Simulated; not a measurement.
# Is the response still linear at 0.5 V/Å? 1T-HfS2 under 1T-MnSeTe, AA

The dipole of a slab grows in proportion to a weak field along its normal. Does the weak-field slope carry to a strong field?

**Method.** Plane waves with PAW datasets (the program's set soft_2), PBE-D3(BJ); atoms held at their relaxed places, 18 Å of vacuum, dipole correction, cell area 11.31 Å², spin-polarised, 18×18 k-points, smearing 0.05 eV. Without field the slab has no gap over 0.05 eV.

| run | field (V/Å) | dipole (e·Å) |
| --- | --- | --- |
| run 1 | −0.10 | −0.06527 |
| run 2 | 0.00 | 0.00393 |
| run 3 | 0.10 | 0.07314 |
| run 4 | 0.50 | ? |

**Question.** What value belongs in the row marked “?”, and how far can the other rows tell?

A least-squares line through the 3 rows shown has slope 0.692050 and intercept 0.003933; no row lies more than 0.00001 e·Å off it. A perfect conductor with that slope would be 180.95 × 0.69205 / 11.31 = 11.07 Å thick. At 0.50 it gives 0.692050 × 0.50 + 0.003933 = 0.34996 e·Å, beyond the rows fitted. Rounding and scatter of the rows alone allow about ±0.00002 e·Å there.

The run itself gives 0.35011 e·Å: a miss of +0.00015 e·Å. That is under 1 % of the induced dipole, so the response is still linear.

**Limits.** Ions are held, so this is the electronic response. Of the series that stay linear within 1 %, this collection keeps about one in seven, and it keeps all that bend. With a small gap or none the response hangs on mesh and smearing, which were not varied here. Spin-orbit coupling is left out, which changes the bands of elements this heavy.

Wall times in the study that this comes from, which may hold more runs than are used here (PBE-D3(BJ), spin-polarised, HfMnTeSeS2, 6 atoms, cutoff 420 eV), all on 4 threads of Arm Neoverse V2, shared host:

| run | k-mesh | runs | wall time |
| --- | --- | --- | --- |
| cell relaxation | 12×12×1 | 1 | 7.7 min |
| SCF, bands and DOS | 18×18×1 | 2 | 76 to 78 s each |
| SCF and bands | 18×18×1 | 3 | 63 to 66 s each |
